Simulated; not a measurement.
## Simulated STM of Pt(211)

Wanted: filled- and empty-state images of Pt(211).

Calculated with an electronic-structure code; plane-wave DFT, r2SCAN, built-in PAW, in the first sound run; inputs show where later runs differ.

**1. The structure**

The cell holds 12 atoms: 12 Pt. Its edges and angles: a = 2.772 Å, b = 6.790 Å, c = 25.802 Å, α = 90.0°, β = 90.0°, γ = 90.0°. Vacuum lies along c.

**2. Relaxing the slab**

The structure is relaxed first, because levels and dipoles at a surface follow the positions of the outer atoms.

The input, input.yaml:

```yaml
crystal:
  lattice:
    - [2.77185858, 0.0, 0.0]
    - [0.0, 6.78963917, 0.0]
    - [0.0, 0.0, 25.8018331424]
  atoms:
    - { symbol: Pt, position: [0.5, 0.0, 0.3294339574] }
    - { symbol: Pt, position: [0.0, 0.66666667, 0.3604459651] }
    - { symbol: Pt, position: [0.5, 0.33333333, 0.3914579729] }
    - { symbol: Pt, position: [0.0, 0.0, 0.4224699806] }
    - { symbol: Pt, position: [0.5, 0.66666667, 0.4534819884] }
    - { symbol: Pt, position: [0.0, 0.33333333, 0.4844939961] }
    - { symbol: Pt, position: [0.5, 0.0, 0.5155060039] }
    - { symbol: Pt, position: [0.0, 0.66666667, 0.5465180116] }
    - { symbol: Pt, position: [0.5, 0.33333333, 0.5775300194] }
    - { symbol: Pt, position: [0.0, 0.0, 0.6085420271] }
    - { symbol: Pt, position: [0.5, 0.66666667, 0.6395540349] }
    - { symbol: Pt, position: [0.0, 0.33333333, 0.6705660426] }
kpoints:
  mp_grid: { grid: [10, 4, 1] }
hamiltonian:
  xc: r2scan
scf:
  occupations: { method: fermi_dirac, width: 0.1 }
  convergence: { dr2_threshold: 1.0e-08 }
efield:
  axis: 3
  dipole_correction: true
  ramp_position: 0.97
  ramp_width: 0.06
relax:
  f_tol: 0.015
  max_steps: 90
  constraints: [{ sites: [0, 1, 2, 3] }]
output:
  write_potential: true
  write_density: true
  volumetric_format: npy
```

Launch:

```bash
$ dft run input.yaml --threads 4 --pin off --max-ram 12288MiB --backend cpu --events-out ev --progress --plain --runs-dir out
```

Numbers of over 12 decimals in the logs are rounded to 6 here.

What it wrote:

```text
Engine: dft, x86_64-unknown-linux-gnu
Pseudopotentials: kind: paw
Pseudopotential: Pt, paw, valence charge 18, recommended cutoff 500 eV (meta_gga), Pt.paw
Functional definition: r2SCAN
  parameter k0 = 0.174
  parameter k1 = 0.065
  parameter a1 = 4.9479
  exchange = r2scan_x(k0 = k0, k1 = k1, a1 = a1)
  correlation = r2scan_c
Crystal: 12 atoms, lattice volume = 485.588 Å³
Basis set: ecut = 500 eV, 12237 PW (Γ), exchange–correlation on 96×200×768 points (64 copies of the dense FFT grid, shifted against one another)
Bands: 130, of which v1, the nominal top of the filled ones, is band 108 counted from 1 (107 counted from 0)
Symmetry: 2 space group operations
k-points: 18 of 40 (time reversal used)
Non-local potential: Pt, projectors of the file, l = 0: 3, l = 1: 2, l = 2: 2, l = 3: 1
PAW form: soft (Blöchl's): semilocal exchange-correlation on the pseudo side does not see the compensation charge
PAW frozen core: Pt, regenerated for the run's functional (the file was generated under x = pbe(κ = 0.804, μ = 0.219515), c = pbe(β = 0.066725))
PAW one-centre angular grid: Pt, 590 points (default); XC on 160 Gauss nodes
Initial density: superposition of atomic densities (neutral atoms: chi_scale 0, normalization atom), corrected by the library's trained network
Initial wavefunctions: pseudopotential atomic-orbital guess
Functional: x = r2scan, c = r2scan; τ floored in thin density (d = 2e-4 eV/Å³)
SCF iter   1: F=—  HF=-150436.962328 eV  |F-HF|=—  |Δ(HF+E_count)|=         —  Δρ=1.18e-2  dr2=2.26e0  dr2_τ=1.61e-1  ethr=1.77e-3  p=0.000 e·Å  D=2.94e-10 V/Å  ΔV_dip=-0.00 eV  dr2_dipole=3.51e-10  V_vac-E_F(+/−)=5.47/5.47 eV  ⟨swp⟩=7.5  Hψ=9945  notcnv=0  defer=82
efield: sawtooth ramp at fractional position 0.9700 (set: `efield.ramp_position`, or a place that a band, a saddle search or an elastic batch's reference lends), width 0.0600; the density the first Hamiltonian is built on has a dipole p = 0.000 e·Å; the dipole correction subtracts the counter field D = 2.94e-10 V/Å, which shifts the + side's vacuum level by -0.00 eV against the − side's; the planar-averaged density in the ramp window peaks in size at 3.5e-6 e/Å³
preconditioner: auto → LDOS  [metal: Δε(μ)=0.012 eV  Ē_g=7.728 eV  σ=0.100 eV  W_gap=0.03  n_scr=96 (ndim 8)  ℏωp=18.5 eV  f_vac=0.570  D(μ)=20.29/eV (n_scr^D=168)  β→1.0]
SCF iter   2: F=—  HF=-150437.044282 eV  |F-HF|=—  |Δ(HF+E_count)|=   8.20e-2  Δρ=8.09e-3  dr2=3.47e-1  dr2_τ=5.38e-2  ethr=1.05e-3  p=0.000 e·Å  D=8.87e-6 V/Å  ΔV_dip=-0.00 eV  dr2_dipole=8.26e-9  V_vac-E_F(+/−)=5.50/5.50 eV  ⟨swp⟩=2.4  Hψ=3964  notcnv=0  defer=141
SCF iter   3: F=—  HF=-150436.983426 eV  |F-HF|=—  |Δ(HF+E_count)|=   6.09e-2  Δρ=2.57e-3  dr2=1.36e-1  dr2_τ=9.98e-3  ethr=1.61e-4  p=0.000 e·Å  D=9.41e-7 V/Å  ΔV_dip=-0.00 eV  dr2_dipole=1.62e-7  V_vac-E_F(+/−)=5.52/5.52 eV  ⟨swp⟩=2.9  Hψ=5081  notcnv=0  defer=141
SCF iter   4: F=—  HF=-150436.973690 eV  |F-HF|=—  |Δ(HF+E_count)|=   9.74e-3  Δρ=1.36e-3  dr2=2.48e-2  dr2_τ=5.30e-4  ethr=6.28e-5  p=-0.000 e·Å  D=-1.46e-5 V/Å  ΔV_dip=0.00 eV  dr2_dipole=3.32e-10  V_vac-E_F(+/−)=5.55/5.55 eV  ⟨swp⟩=2.1  Hψ=3275  notcnv=0  defer=141
SCF iter   5: F=—  HF=-150436.972146 eV  |F-HF|=—  |Δ(HF+E_count)|=   1.54e-3  Δρ=3.41e-4  dr2=1.42e-3  dr2_τ=2.12e-5  ethr=1.15e-5  p=0.000 e·Å  D=2.64e-6 V/Å  ΔV_dip=-0.00 eV  dr2_dipole=3.32e-9  V_vac-E_F(+/−)=5.53/5.53 eV  ⟨swp⟩=2.3  Hψ=3323  notcnv=0  defer=141
SCF iter   6: F=—  HF=-150436.972217 eV  |F-HF|=—  |Δ(HF+E_count)|=   7.07e-5  Δρ=9.25e-5  dr2=1.60e-4  dr2_τ=6.72e-6  ethr=6.57e-7  p=-0.000 e·Å  D=-4.45e-6 V/Å  ΔV_dip=0.00 eV  dr2_dipole=1.27e-13  V_vac-E_F(+/−)=5.53/5.53 eV  ⟨swp⟩=2.1  Hψ=3374  notcnv=0  defer=141
SCF iter   7: F=—  HF=-150436.972221 eV  |F-HF|=—  |Δ(HF+E_count)|=   4.43e-6  Δρ=4.50e-5  dr2=1.70e-5  dr2_τ=5.05e-7  ethr=7.40e-8  p=0.000 e·Å  D=3.87e-7 V/Å  ΔV_dip=-0.00 eV  dr2_dipole=2.85e-10  V_vac-E_F(+/−)=5.53/5.53 eV  ⟨swp⟩=2.3  Hψ=3531  notcnv=0  defer=141
SCF iter   8: F=—  HF=-150436.972196 eV  |F-HF|=—  |Δ(HF+E_count)|=   2.48e-5  Δρ=1.60e-5  dr2=3.53e-6  dr2_τ=1.63e-7  ethr=7.86e-9  p=-0.000 e·Å  D=-8.70e-7 V/Å  ΔV_dip=0.00 eV  dr2_dipole=4.78e-11  V_vac-E_F(+/−)=5.53/5.53 eV  ⟨swp⟩=2.1  Hψ=3238  notcnv=0  defer=141
SCF iter   9: F=—  HF=-150436.972196 eV  |F-HF|=—  |Δ(HF+E_count)|=   5.71e-8  Δρ=6.55e-6  dr2=4.34e-7  dr2_τ=1.69e-8  ethr=1.63e-9  p=0.000 e·Å  D=6.74e-7 V/Å  ΔV_dip=-0.00 eV  dr2_dipole=1.27e-11  V_vac-E_F(+/−)=5.53/5.53 eV  ⟨swp⟩=2.2  Hψ=3199  notcnv=0  defer=141
SCF iter  10: F=—  HF=-150436.972196 eV  |F-HF|=—  |Δ(HF+E_count)|=   1.61e-8  Δρ=3.57e-6  dr2=1.18e-7  dr2_τ=3.49e-9  ethr=2.01e-10  p=-0.000 e·Å  D=-5.35e-7 V/Å  ΔV_dip=0.00 eV  dr2_dipole=6.13e-13  V_vac-E_F(+/−)=5.53/5.53 eV  ⟨swp⟩=2.1  Hψ=3255  notcnv=0  defer=141
SCF iter  11: F=—  HF=-150436.972196 eV  |F-HF|=—  |Δ(HF+E_count)|=   4.83e-9  Δρ=1.38e-6  dr2=2.52e-8  dr2_τ=7.60e-10  ethr=5.45e-11  p=0.000 e·Å  D=2.57e-7 V/Å  ΔV_dip=-0.00 eV  dr2_dipole=1.58e-12  V_vac-E_F(+/−)=5.53/5.53 eV  ⟨swp⟩=2.0  Hψ=3221  notcnv=0  defer=141
SCF iter  12: F=-150436.972196 eV  HF=-150436.972196 eV  |F-HF|=3.49e-10  |Δ(HF+E_count)|=   1.43e-9  Δρ=5.76e-7  dr2=3.81e-9  dr2_τ=1.06e-10  ethr=4.63e-12  p=-0.000 e·Å  D=-8.47e-8 V/Å  ΔV_dip=0.00 eV  dr2_dipole=2.88e-13  V_vac-E_F(+/−)=5.53/5.53 eV  ⟨swp⟩=9.3  Hψ=15425  notcnv=0
SCF 1 converged in 12 iterations: F = -150436.972196 eV  dr2 = 3.81e-9
  greatest PAW one-centre occupation: 1.000 electrons in one spin orbital (limit 2), on the Pt atom at site 5 (counted from 0), in its partial waves of l = 0
relax step   1: F+E_penalty+E_count = -150436.97219640 eV  Δ(F+E_penalty+E_count) = +0.000e0 eV  max|allowed force component| = 1.008e0 eV/Å  Δτ_max = 0.0000 Å  (12 SCF iters, accepted)
Initial density: handed on by an earlier stage of this run
Initial wavefunctions: those handed on with the density
SCF iter   1: F=—  HF=-150434.904818 eV  |F-HF|=—  |Δ(HF+E_count)|=         —  Δρ=1.68e-2  dr2=9.66e0  dr2_τ=1.47e1  ethr=3.10e-3  p=-0.000 e·Å  D=-1.02e-6 V/Å  ΔV_dip=0.00 eV  dr2_dipole=3.60e0  V_vac-E_F(+/−)=5.47/5.47 eV  ⟨swp⟩=4.6  Hψ=5550  notcnv=0  defer=135
[...]
efield: sawtooth ramp at fractional position 0.9700 (kept from the solve that this one continues, or follows in the run), width 0.0600; the density the first Hamiltonian is built on has a dipole p = -0.007 e·Å; the dipole correction subtracts the counter field D = -2.62e-3 V/Å, which shifts the + side's vacuum level by +0.07 eV against the − side's; the planar-averaged density in the ramp window peaks in size at 4.5e-6 e/Å³
preconditioner: auto → LDOS  [metal: Δε(μ)=0.004 eV  Ē_g=7.686 eV  σ=0.100 eV  W_gap=0.01  n_scr=96 (ndim 8)  ℏωp=18.5 eV  f_vac=0.569  D(μ)=19.31/eV (n_scr^D=152)  β→1.0]
iter 2 met the thresholds in force, and the SCF goes on: an eigenvalue changes by 6.67 meV, over its tolerance of 3.16 meV (output.eigenvalues, Limitations)
SCF iter   2: F=-150437.182314 eV  HF=-150437.182314 eV  |F-HF|=8.73e-10  |Δ(HF+E_count)|=   1.69e-9  Δρ=4.11e-7  dr2=1.59e-9  dr2_τ=7.36e-11  ethr=2.25e-12  p=-0.007 e·Å  D=-2.62e-3 V/Å  ΔV_dip=0.07 eV  dr2_dipole=6.88e-12  V_vac-E_F(+/−)=5.60/5.53 eV  ⟨swp⟩=9.0  Hψ=14786  notcnv=0
iter 3 met the thresholds in force, and the SCF goes on: an eigenvalue changes by 6.38 meV, over its tolerance of 3.16 meV (output.eigenvalues, Limitations)
SCF iter   3: F=-150437.182314 eV  HF=-150437.182314 eV  |F-HF|=2.91e-11  |Δ(HF+E_count)|=  5.24e-10  Δρ=2.29e-7  dr2=8.13e-10  dr2_τ=3.86e-11  ethr=1.00e-12  p=-0.007 e·Å  D=-2.62e-3 V/Å  ΔV_dip=0.07 eV  dr2_dipole=3.31e-11  V_vac-E_F(+/−)=5.60/5.53 eV  ⟨swp⟩=7.0  Hψ=14460  notcnv=0
Mixer restart at iter 3: flushing history
SCF iter   4: F=-150437.182311 eV  HF=-150437.182314 eV  |F-HF|=2.52e-6  |Δ(HF+E_count)|=   2.20e-8  Δρ=4.32e-6  dr2=1.77e-6  dr2_τ=1.22e-8  ethr=1.00e-12  p=-0.007 e·Å  D=-2.61e-3 V/Å  ΔV_dip=0.07 eV  dr2_dipole=7.69e-7  V_vac-E_F(+/−)=5.60/5.53 eV  ⟨swp⟩=3.6  Hψ=5109  notcnv=0  κ⁻¹=1.0e0(r=1)
SCF iter   5: F=-150437.182314 eV  HF=-150437.182314 eV  |F-HF|=4.15e-7  |Δ(HF+E_count)|=   1.48e-8  Δρ=2.29e-6  dr2=3.17e-7  dr2_τ=3.45e-9  ethr=1.00e-12  p=-0.007 e·Å  D=-2.62e-3 V/Å  ΔV_dip=0.07 eV  dr2_dipole=1.03e-7  V_vac-E_F(+/−)=5.60/5.53 eV  ⟨swp⟩=2.0  Hψ=3278  notcnv=0  κ⁻¹=9.4e-3(r=2)
SCF iter   6: F=-150437.182314 eV  HF=-150437.182314 eV  |F-HF|=6.30e-8  |Δ(HF+E_count)|=   4.05e-9  Δρ=1.39e-6  dr2=6.34e-8  dr2_τ=1.28e-9  ethr=1.00e-12  p=-0.007 e·Å  D=-2.62e-3 V/Å  ΔV_dip=0.07 eV  dr2_dipole=1.20e-9  V_vac-E_F(+/−)=5.60/5.53 eV  ⟨swp⟩=2.1  Hψ=3337  notcnv=0  κ⁻¹=1.2e-3(r=3)
SCF iter   7: F=-150437.182314 eV  HF=-150437.182314 eV  |F-HF|=1.32e-8  |Δ(HF+E_count)|=   1.08e-9  Δρ=7.55e-7  dr2=1.33e-8  dr2_τ=3.71e-10  ethr=1.00e-12  p=-0.007 e·Å  D=-2.62e-3 V/Å  ΔV_dip=0.07 eV  dr2_dipole=2.78e-11  V_vac-E_F(+/−)=5.60/5.53 eV  ⟨swp⟩=2.0  Hψ=3288  notcnv=0  κ⁻¹=1.5e-4(r=4)
SCF iter   8: F=-150437.182314 eV  HF=-150437.182314 eV  |F-HF|=3.64e-9  |Δ(HF+E_count)|=  4.66e-10  Δρ=4.69e-7  dr2=3.70e-9  dr2_τ=1.48e-10  ethr=1.00e-12  p=-0.007 e·Å  D=-2.62e-3 V/Å  ΔV_dip=0.07 eV  dr2_dipole=4.28e-11  V_vac-E_F(+/−)=5.60/5.53 eV  ⟨swp⟩=7.7  Hψ=15065  notcnv=0
SCF 7 converged in 8 iterations: F = -150437.182314 eV  dr2 = 3.70e-9
NSCF: frozen V_eff on 18 k-points
the band table was solved once a step of the walk had ended and its energy, with any forces and stress, was formed, with the checks that follow a solve (9679 applications of the Hamiltonian). They found nothing against the state; the energy, forces and stress were not computed again (output.eigenvalues in the input reference)
WARN: The output density's exchange-correlation potential varies sharply where the density is thin. Do not read a vacuum level from v_tot or v_xc, or from such a field of the output density. On a cell that repeats whose density bears no net charge and no dipole along the vacuum's axis use v_es (v_loc + v_h of the components); under efield.dipole_correction with no amplitude use v_es + v_field, which holds any externa [...]
SCF converged after 8 iterations
an eigenvalue changed by more than its tolerance at an iteration that met the thresholds in force, so the SCF went on 2 times, its first undamped step at iteration 3: the last check found none over its tolerance
Free energy (F): -150437.182314 eV
Harris-Foulkes:  -150437.182314 eV  (|F-HF|=3.64e-9)
Internal energy: -150436.558565 eV  (E = F + TS)
E sigma→0 (E₀):  -150436.870439 eV
Entropy (-TS):   -0.623749 eV (-51.979 meV/atom)
Fermi energy:    5.076857 eV
Dipole field:    D = -0.002623 V/Å  (p = -0.007040 e·Å, saw-weighted, corrected)
Work function:   Φ+ = 5.5972 eV   Φ− = 5.5295 eV
Levels:          The Fermi level and band energies are counted from a zero that moves with the ramp; work functions are not
--- Per-component energies (eV) ---
  E_band       = -5591.288799
  E_kinetic    = 7645.130850
  E_local      = -393762.881170  (includes V_loc(G=0)·N_el)
  E_nonlocal   = 2428.724471
  E_hartree    = 192726.641678
  E_xc         = -2993.225631
  E_vxc        = -4039.755696  (∫ρ·V_xc dr)
  E_paw        = -113760.168371  (= ΣΔE_a)
  E_vpaw       = -3575.160137  (= ΣTr[D̂ρ^β])
  E_aug_tail   = 0.001813  (compensation charges beyond the density's cutoff)
  E_vtau       = 259.351766  (kinetic-family band-sum trace: ∫τ·v_τ [+ j·A + Jᵃ·Aᵃ] dr)
  E_efield     = 0.000009  (sawtooth field / dipole correction)
  E_vefield    = 0.022434  (∫n·V_field dr)
  E_ewald      = 157281.995720
  E_core_change = -2.777933  (= ΣΔE_core)
  E_smearing   = -0.623749  (= −TS)
  E_closure    = 0.000000  (closes the sum)
  Σ components = -150437.182314   (vs F -150437.182314, Δ=0.00e0)
--- Forces (eV/Å), atoms counted from 1 ---
  atom   1  Pt     0.00000000    -0.30432907     0.80782719
  atom   2  Pt    -0.00000000    -0.12664310    -0.02993304
  atom   3  Pt    -0.00000000     0.28688077    -0.75945735
  atom   4  Pt     0.00000000     0.14365300    -0.02011831
  atom   5  Pt    -0.00000000    -0.00193505    -0.00277667
  atom   6  Pt    -0.00000000     0.00299991     0.00063942
  atom   7  Pt     0.00000000    -0.00052767     0.00228058
  atom   8  Pt     0.00000000     0.00146037     0.00745146
  atom   9  Pt     0.00000000     0.00388657    -0.00184788
  atom  10  Pt     0.00000000    -0.00728014     0.00287999
  atom  11  Pt     0.00000000    -0.00037940    -0.00819182
  atom  12  Pt    -0.00000000     0.00220977     0.00124168
  max |Σ_I F_I| component: 4.73e-6 eV/Å
--- Band table (eV; the first three rows and the last of 18) ---
  k-point 0: bands = [... 104 lower, 4.5634, 4.7223, 4.9301, 4.9434, 4.9920, 5.1449, 5.1567, 5.2316, ... 18 higher]
  k-point 1: bands = [... 104 lower, 4.5138, 4.5429, 4.6802, 4.7306, 4.8342, 5.0216, 5.1158, 5.2040, ... 18 higher]
  k-point 2: bands = [... 104 lower, 4.4515, 4.4926, 4.5888, 4.7941, 4.9459, 5.0420, 5.0942, 5.1926, ... 18 higher]
  k-point 17: bands = [... 104 lower, 5.3316, 5.3400, 5.5156, 5.6099, 6.1909, 6.2078, 7.2008, 7.2362, ... 18 higher]
--- Relaxed structure (6 steps of the walk, 5 accepted, 0 SCFs on fresh bases) ---
  F+E_penalty+E_count = -150437.18231398 eV   max|allowed force component| = 8.202e-3 eV/Å
  atoms:
    - { symbol: Pt, position: [0.500000, 0.0, 0.3294339574] }
    - { symbol: Pt, position: [0.0, 0.66666667, 0.3604459651] }
    - { symbol: Pt, position: [0.500000, 0.33333333, 0.3914579729] }
    - { symbol: Pt, position: [0.0, 0.0, 0.4224699806] }
    - { symbol: Pt, position: [0.500000, 0.661678, 0.455291] }
    - { symbol: Pt, position: [0, 0.326772, 0.486227] }
    - { symbol: Pt, position: [0.500000, -0.00793279, 0.517311] }
    - { symbol: Pt, position: [3.1908227620487796e-18, 0.667124, 0.549485] }
    - { symbol: Pt, position: [0.500000, 0.324714, 0.577307] }
    - { symbol: Pt, position: [1.0921672298741827e-17, 0.00325799, 0.618253] }
    - { symbol: Pt, position: [0.500000, 0.682041, 0.644125] }
    - { symbol: Pt, position: [1.9512337478370113e-18, 0.355615, 0.666591] }
```

Run time: 4.1 min. Hardware: 4 threads of AMD EPYC 9R14 (Zen 4), shared host; peak memory 3.4 GiB.

The steps of the relaxation:

| step | energy less that of the first step (eV) | largest force component (eV/Å) |
| --- | --- | --- |
| 1 | 0.0000 | 1.0077 |
| 2 | -0.1772 | 0.6061 |
| 3 | -0.2071 | 0.0680 |
| 4 | -0.2023 | 0.0772 |
| 5 | -0.2101 | 0.0208 |
| 6 | -0.2101 | 0.0082 |

Relaxation step 4 was tried and not accepted.

The run keeps the 2 symmetry operations that it works with, so distortions that break them were not tested.

The atoms that moved most (Å):

| atom | dx | dy | dz | length |
| --- | --- | --- | --- | --- |
| Pt10 | 0.000 | 0.022 | 0.251 | 0.252 |
| Pt12 | 0.000 | 0.151 | -0.103 | 0.183 |
| Pt11 | 0.000 | 0.104 | 0.118 | 0.158 |
| Pt8 | 0.000 | 0.003 | 0.077 | 0.077 |
| Pt7 | 0.000 | -0.054 | 0.047 | 0.071 |
| Pt6 | 0.000 | -0.045 | 0.045 | 0.063 |
| Pt9 | 0.000 | -0.059 | -0.006 | 0.059 |
| Pt5 | 0.000 | -0.034 | 0.047 | 0.058 |

Numbers from this step:

| Property | Result |
| --- | --- |
| energy at zero smearing | -150436.8704 eV |
| work function, upper face | 5.597 eV |
| work function, lower face | 5.530 eV |
| dipole along the normal | -0.007040 e·Å |
| step between the vacuum levels | 0.06769 eV |

The relaxation took 6 steps and lowered the energy by 0.21 eV; the largest force on the free atoms ends at 0.0082 eV/Å.

The work function of the upper face is 5.60 eV.

(Part 1 of 4 ends here.)

[Logs are printed without paths, hosts, clocks, repeated set-up lines and the standing remarks that a program may print on its own settings, such as how far it seeks lower states.]

[Hosts, paths, dates, database ids (printed as entryN), source tags and the programs' standing remarks are cut or masked in the printed files.]
